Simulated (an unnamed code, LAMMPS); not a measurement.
# How settings change the result for glassy 52SiO2-27Al2O3-10ZnO-10SrO (mol %) (4167 atoms), part 3 of 3

Aim: see how far forces, energy, pressure and gap of glassy 52SiO2-27Al2O3-10ZnO-10SrO (mol %) (4167 atoms) move when the settings change, and what each change costs.

unnamed code; Kohn-Sham DFT, PBE, PAW (set soft_2), localised support functions (medium).

The cell: 651 Si, 676 Al, 131 Zn, 131 Sr and 2578 O. The quench rate of 1000 K/ps is many orders above laboratory rates. The network of bonds at the start is that of the classical potential that made the cell. Only the Γ point is sampled, in a cell whose shortest periodic width is 37 Å.

So far, gap on the k-mesh (eV): step 9 (the reference in detail) 1.38. Also density (g/cm³): step 9 3.13.

### Step 10. Local order

Bonds and neighbours are counted at the geometry of the runs.

Density 3.13 g/cm³, 12.43 Å³ an atom.

g(r), total and by pair (bins of 0.2 Å):

```csv
r (Å),total,O-O,O-Al,O-Si,O-Sr,O-Zn,Al-Al
1.50,1.03,0.00,0.00,5.31,0.00,0.00,0.00
1.70,2.87,0.00,7.57,6.98,0.00,0.00,0.00
1.90,0.71,0.00,2.72,0.03,0.00,4.02,0.00
2.10,0.20,0.00,0.29,0.00,0.00,3.56,0.00
2.30,0.05,0.02,0.10,0.01,0.09,0.52,0.00
2.50,0.86,1.88,0.13,0.02,2.23,0.15,0.38
2.70,1.54,3.38,0.19,0.06,2.67,0.31,1.34
2.90,1.12,1.86,0.33,0.27,1.36,0.42,2.22
3.10,1.14,1.12,0.59,0.47,0.77,0.67,3.45
3.30,0.96,0.74,0.91,0.85,0.65,0.85,2.23
3.50,0.89,0.63,1.14,1.23,0.71,0.82,0.83
3.70,0.93,0.58,1.29,1.40,0.64,1.19,0.48
3.90,1.00,0.57,1.42,1.52,0.80,1.13,0.58
4.10,1.10,0.61,1.61,1.79,0.95,1.33,0.66
4.30,1.15,0.75,1.70,1.51,0.99,1.44,0.82
4.50,1.01,0.96,1.17,0.92,1.10,1.58,0.86
4.70,0.99,1.23,0.76,0.69,1.32,0.99,0.99
4.90,1.01,1.41,0.63,0.64,1.35,0.75,1.00
5.10,1.02,1.40,0.63,0.65,1.25,0.70,1.19
5.30,1.01,1.26,0.74,0.82,1.05,0.70,1.15
5.50,0.97,1.07,0.80,0.88,0.81,0.82,1.31
5.70,0.97,0.92,0.98,1.04,0.74,0.88,1.12
5.90,0.96,0.80,1.11,1.12,0.73,0.98,1.09
6.10,0.96,0.80,1.15,1.15,0.80,1.11,0.86
6.30,0.97,0.80,1.19,1.17,0.88,1.12,0.75
6.50,0.99,0.84,1.19,1.15,0.92,1.22,0.80
6.70,1.01,0.93,1.12,1.06,1.06,1.08,0.89
6.90,1.02,1.04,1.01,0.97,1.15,1.12,1.00
```

Bonds by pair of elements; cutoffs follow the first minimum of g(r), held within bounds set by covalent radii, and pairs that aren't listed don't count as bonded:

| pair A-B | cutoff (Å) | bonds | mean length (Å) | spread (Å) | shortest (Å) | B about A | A about B |
| --- | --- | --- | --- | --- | --- | --- | --- |
| O-Al | 2.38 | 2855 | 1.79 | 0.111 | 1.60 | 1.11 | 4.22 |
| O-Si | 2.12 | 2604 | 1.61 | 0.044 | 1.50 | 1.01 | 4 |
| O-Sr | 3.27 | 897 | 2.76 | 0.218 | 2.38 | 0.348 | 6.85 |
| O-Zn | 2.5 | 549 | 2.04 | 0.109 | 1.87 | 0.213 | 4.19 |

How many atoms have how many bonded neighbours:

```
element  mean  1     2     3    4    5   6   7   8   9  10
     Al  4.22  0     0     0  539  123  14   0   0   0   0
      O  2.68  1  1028  1353  191    5   0   0   0   0   0
     Si     4  0     0     0  651    0   0   0   0   0   0
     Sr  6.85  0     0     0    4   11  41  36  25  12   2
     Zn  4.19  0     0    11   86   32   2   0   0   0   0
```

Oxygen atoms by the number of network formers (Si, P, Ge, B, Al, As, Ga) bound to them:

```csv
network formers bound to O,O atoms,per cent
0,3,0.1
1,217,8.4
2,1843,71.5
3,504,19.6
4,11,0.4
```

Network units: each former by its oxygen neighbours and how many of them bridge to another former:

| former | O neighbours | bridging O | atoms |
| --- | --- | --- | --- |
| Si | 4 | 2 | 17 |
| Si | 4 | 3 | 128 |
| Si | 4 | 4 | 506 |
| Al | 4 | 3 | 48 |
| Al | 4 | 4 | 491 |
| Al | 5 | 4 | 7 |
| Al | 5 | 5 | 116 |
| Al | 6 | 6 | 14 |

Rings of the network by King's shortest-path rule, up to 12 atoms, one path for each pair of neighbours; H, halogens, alkali and alkaline-earth atoms are left out, and the last column divides by all other atoms, bonded or not:

```
ring size (atoms)  rings  per network atom
                4    303             0.075
                6    626             0.155
                8   1179             0.292
               10   1365             0.338
               12    845             0.209
```

For some of the pairs, g(r) has its first main peak near 2.7 Å (O-O), 1.8 Å (O-Al), 1.6 Å (O-Si), 2.6 Å (O-Sr), 2.0 Å (O-Zn) and 3.1 Å (Al-Al). With the cutoffs above, 80 % of Al atoms have 4, 52 % of O atoms have 3, all Si atoms have 4 and 31 % of Sr atoms have 6 bonded neighbours. Counting bonds to Si and Al alone, not to Zn, 72 % of the oxygens join two of these atoms and 8 % one; 20 % join three; 0 % join four; 0 % join none. The commonest Al unit has 4 oxygens, 4 of them shared with other formers (491 of 676 atoms). Rings of 10 atoms are the most common (32 % of those counted); sizes run from 4 to 12, where the search stops.

A closer look about Al660, which has 6 bonded neighbours where the commonest count for Al is 4: 15 atoms, nearest first, numbered in the order of the input, with positions taken from that point.

| atom | x | y | z | distance (Å) | bonds | Löwdin charge (e) | Fx | Fy | Fz (eV/Å) |
| --- | --- | --- | --- | --- | --- | --- | --- | --- | --- |
| Al660 | 0.00 | 0.00 | 0.00 | 0.00 | 6 | 1.34 | 0.33 | -0.45 | 0.21 |
| O3061 | -0.03 | -1.83 | 0.32 | 1.86 | 2 | -0.79 | -0.50 | 0.92 | 0.77 |
| O3338 | 0.66 | -0.46 | -1.68 | 1.86 | 3 | -0.85 | -0.62 | 0.73 | 0.79 |
| O2689 | -1.75 | -0.08 | -0.77 | 1.91 | 3 | -0.78 | 2.11 | 0.17 | -0.46 |
| O4021 | -0.62 | 1.07 | 1.51 | 1.95 | 3 | -0.86 | 0.48 | -0.03 | -1.43 |
| O3170 | 1.61 | 1.04 | 0.41 | 1.96 | 3 | -0.81 | -1.44 | -0.46 | -0.18 |
| O2764 | -0.28 | 1.92 | -1.21 | 2.29 | 3 | -0.86 | 0.80 | -1.39 | 0.65 |
| Al752 | -0.76 | 0.55 | -2.27 | 2.45 | 5 | 1.31 | -0.17 | -0.21 | -1.41 |
| Al1032 | 0.73 | 2.22 | 1.34 | 2.70 | 4 | 1.40 | 0.22 | -0.26 | 0.32 |
| Si175 | -3.18 | -0.36 | -0.25 | 3.21 | 4 | 1.79 | -1.21 | -0.78 | -0.33 |
| Si313 | 0.32 | -3.17 | -0.44 | 3.21 | 4 | 1.72 | -0.10 | 0.40 | -1.09 |
| Si324 | 3.11 | 1.08 | -0.19 | 3.29 | 4 | 1.74 | 0.86 | -0.75 | 0.41 |
| Al857 | 1.94 | -1.46 | -2.28 | 3.33 | 4 | 1.38 | -0.39 | 0.36 | -0.26 |
| Al795 | -1.54 | 0.87 | 2.92 | 3.42 | 4 | 1.33 | 0.85 | 0.10 | 0.13 |
| O2772 | 3.45 | -0.52 | -0.23 | 3.49 | 2 | -0.79 | -0.84 | -0.24 | -1.41 |

The column of bonds counts only the pairs O-Al within 2.38 Å, O-Si within 2.12 Å, O-Sr within 3.27 Å, O-Zn within 2.50 Å; other neighbours, such as metal atoms beside each other in a compound, aren't counted, and periodic images can show an atom twice.

### Step 11. What came out

| Quantity | Value |
| --- | --- |
| free energy per atom | -754.4493 eV/atom |
| pressure | 8.323 GPa |
| r.m.s. force component | 0.7897 eV/Å |
| gap (highest filled to lowest empty level) | 1.385 eV |
| wall time of the 3 DFT runs | 13 min |

In words: Changes of model move the forces as follows: dispersion D3(BJ)+ATM (1.0 %) and functional revPBE (5.4 %). No finished run tests a denser k-mesh on its own, so convergence there is open.

The highest filled and lowest empty levels differ by 1.38 eV (at Γ alone); a semilocal functional tends to put such gaps too low. In a disordered cell it changes from sample to sample, and tail or defect levels can set it. With the cutoffs above, 80 % of Al atoms have 4, 52 % of O atoms have 3, all Si atoms have 4 and 31 % of Sr atoms have 6 bonded neighbours.

What to keep in mind: The geometry was minimised with a classical potential after classical dynamics and isn't relaxed at this level: its force components are 0.79 eV/Å r.m.s. The classical run held zero pressure, yet DFT finds 8.3 GPa in this frame, which points to a density or bond lengths far off those of this functional.

Measured cost of this study's runs, whether or not they are used above (Sr131Al676Zn131Si651O2578, 4167 atoms), on shared hosts:

| program | run | level | k-mesh | cutoff | hardware | runs | wall time |
| --- | --- | --- | --- | --- | --- | --- | --- |
| unnamed code | SCF and DOS | PBE, medium-accuracy support functions | 1×1×1 | 464 eV | 1 × NVIDIA GB200 with 32 threads of Arm Neoverse V2 | 1 | 4.3 min |
| unnamed code | SCF and DOS | revPBE, medium-accuracy support functions | 1×1×1 | 464 eV | 1 × NVIDIA GB200 with 32 threads of Arm Neoverse V2 | 1 | 4.3 min |
| unnamed code | SCF and DOS (ended with an error) | PBE, medium-accuracy support functions | 1×1×1 | – | 1 × NVIDIA GB200 with 32 threads of Arm Neoverse V2 | 2 | 6.7 to 9.5 s each |
| unnamed code | SCF and DOS | PBE+D3(BJ), medium-accuracy support functions | 1×1×1 | 464 eV | 1 × NVIDIA GB200 with 32 threads of Arm Neoverse V2 | 1 | 4.6 min |

[Logs are printed without paths, hosts, clocks, repeated set-up lines and the standing remarks that a program may print on its own settings, such as how far it seeks lower states.]

[Hosts, paths, dates, database ids (printed as entryN), source tags and the programs' standing remarks are cut or masked in the printed files.]
